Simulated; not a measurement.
# Elastic response of random alloy of the diamond Si-Ge line, x = 0.625 (64 atoms): runs compared

Aim: relax random alloy of the diamond Si-Ge line, x = 0.625 (64 atoms), then change its volume and shape to read moduli from the stress.

Computed with an electronic-structure code: Kohn-Sham DFT, RPBE, PAW (set soft_2), plane waves.

## (1) The cell as built

The cell holds 64 atoms: 40 Ge and 24 Si. Its edges and angles: a = 11.302 Å, b = 11.302 Å, c = 11.302 Å, α = 90.0°, β = 90.0°, γ = 90.0°. It derives from Si and Ge. Diamond Si-Ge: 64 atoms, 40 of 64 Si sites given to Ge at random, cell and internal coordinates interpolated linearly between the end members (Vegard's rule); not relaxed, displaced by a Gaussian of 0.02 Å. Lattice constants are starting values near those of PBE.

What the set-up can't give: Only the Γ point is sampled.

## (2) The reference run

The reference is a single point at the end of the relaxation.

Every strained cell starts from the geometry of this run, and its atoms are relaxed with the cell held.

Its input, with most atom lines left out:

```yaml
crystal:
  lattice:
    - [11.37851, -0.0008, -0.00092]
    - [-0.0008, 11.37884, 0.00036]
    - [-0.00092, 0.00036, 11.37693]
  atoms:
    - { symbol: Ge, position: [0.00016, 0.99916, 0.00072] }
    - { symbol: Ge, position: [0.12591, 0.12794, 0.12462] }
    - { symbol: Ge, position: [0.99763, 0.25208, 0.25289] }
    - { symbol: Si, position: [0.12557, 0.37246, 0.37761] }
    - { symbol: Ge, position: [0.24692, 0.99836, 0.25234] }
    - { symbol: Ge, position: [0.37412, 0.12947, 0.37665] }
    - { symbol: Si, position: [0.25142, 0.24977, 0.00053] }
    [... atom lines 8 to 64 left out ...]
kpoints:
  mp_grid: { grid: [1, 1, 1] }
hamiltonian:
  xc: rpbe
scf:
  occupations: { method: fixed }
output:
  forces: true
  stress: true
  populations: intrinsic
  dos:
    method: { smearing: { sigma: 0.08 } }
    de: 0.1
    projected: { site_lists: { Ge: [Ge], Si: [Si] } }
  eigenvalues: true
  write_density: true
  write_potential: true
  volumetric_format: npy
```

| Property | Result |
| --- | --- |
| free energy per atom | -2927.3974 eV/atom |
| r.m.s. force component | 0.00101 eV/Å |
| pressure | 0.00458 GPa |

Filled and empty levels are parted by 0.426 eV at Γ alone; the mesh holds the band edges only if they fold onto it, so the gap at this level can be narrower or closed, while semilocal functionals tend to narrow gaps against experiment.

## (3) The runs

Each row is one run, on 4 threads of Arm Neoverse V1, shared host. The free energy is the program's total, comparable only between runs with the same functional, potentials and atoms.

| run | atoms | outcome | ionic steps, all passes | free energy (eV) | time | host memory (GiB) |
| --- | --- | --- | --- | --- | --- | --- |
| Single point at the start | 64 | converged | - | -187352.183 | 13 s | 1.8 |
| Cell and atoms relaxed | 64 | converged | 5 | -187353.436 | 64 s | 1.8 |
| Single point at the relaxed geometry | 64 | converged | - | -187353.436 | 27 s | 1.9 |
| Volume -3 % | 64 | converged | 2 | -187353.137 | 32 s | 1.9 |
| Volume +3 % | 64 | converged | 2 | -187353.168 | 33 s | 1.9 |
| Volume -6 % | 64 | converged | 2 | -187352.166 | 35 s | 1.8 |
| Volume +6 % | 64 | converged | 2 | -187352.424 | 35 s | 2.0 |
| Volume -10 % | 64 | converged | 2 | -187349.613 | 35 s | 1.7 |
| Stretched by 1 % along x | 64 | converged | 2 | -187353.380 | 33 s | 1.9 |
| Compressed by 1 % along x | 64 | converged | 2 | -187353.379 | 33 s | 1.9 |
| Sheared by 2 % in xy | 64 | converged | 2 | -187353.314 | 37 s | 1.9 |

In some runs the program notes that the SCF threshold is loose for the stress.

## (4) Pressure against volume

Atoms are relaxed at each volume, in the scaled cell.

| volume change (%) | volume (Å³/atom) | energy change (meV/atom) | pressure (GPa) | largest move on relaxing (Å) | bonds | gap (eV) |
| --- | --- | --- | --- | --- | --- | --- |
| -10 | 20.714 | 59.72 | 9.16 | 0.01 | 128 | 0.558 |
| -6 | 21.635 | 19.85 | 4.88 | 0.00 | 128 | 0.567 |
| -3 | 22.325 | 4.67 | 2.24 | 0.00 | 128 | 0.504 |
| +0 | 23.016 | 0.00 | 0.00 | - | 128 | 0.426 |
| +3 | 23.706 | 4.18 | -1.89 | 0.00 | 128 | 0.335 |
| +6 | 24.397 | 15.81 | -3.48 | 0.01 | 128 | 0.153 |

## (5) Uniaxial strain and shear

Stress (GPa, compression positive) less that of the relaxed cell, atoms relaxed:

| strain | xx | yy | zz | xy | energy change (meV/atom) |
| --- | --- | --- | --- | --- | --- |
| stretched by 1 % along x | -1.228 | -0.388 | -0.389 | 0.000 | 0.88 |
| compressed by 1 % along x | 1.252 | 0.427 | 0.428 | 0.000 | 0.90 |
| sheared by 2 % in xy | 0.019 | 0.019 | -0.001 | -1.312 | 1.91 |

## (6) Findings

The bulk modulus, from the slope of pressure against ln V over the three points nearest the relaxed volume, is 68.8 GPa; a quadratic over all points gives a pressure derivative of about 4.9. The gap goes from 0.558 eV at the smallest volume to 0.153 eV at the largest, -2.4 eV per unit of ln V by a straight line, not monotonically (lowest 0.153, highest 0.567 eV), on the run's k-points. In the Cartesian axes of the cell, finite differences give C11 = 124, C12 = 40.8, C13 = 40.9 and C66 = 65.6 GPa (the shear of 2 % is the engineering strain, εxy = 0.01). The mean of C11, C12 and C13, which equals the bulk modulus in a cubic or isotropic solid, is 68.6 GPa: it agrees with the bulk modulus within 10 %.

**Limits.** Strains are finite and relaxations stop at the force tolerance of the input, which can leave moduli too stiff; they are those of a static cell at zero temperature. Volumes are changed with the cell's shape held, so in an anisotropic solid the modulus lies over the one under free hydrostatic load. The program notes that the SCF threshold of the relaxations is loose for the stress. The host structure and its lattice constant were typed by rule, without a check against the phase diagram.

The DFT runs together took 6.3 min of wall time.

[Logs are printed without paths, hosts, clocks, repeated set-up lines and the standing remarks that a program may print on its own settings, such as how far it seeks lower states.]

[Hosts, paths, dates, database ids (printed as entryN), source tags and the programs' standing remarks are cut or masked in the printed files.]
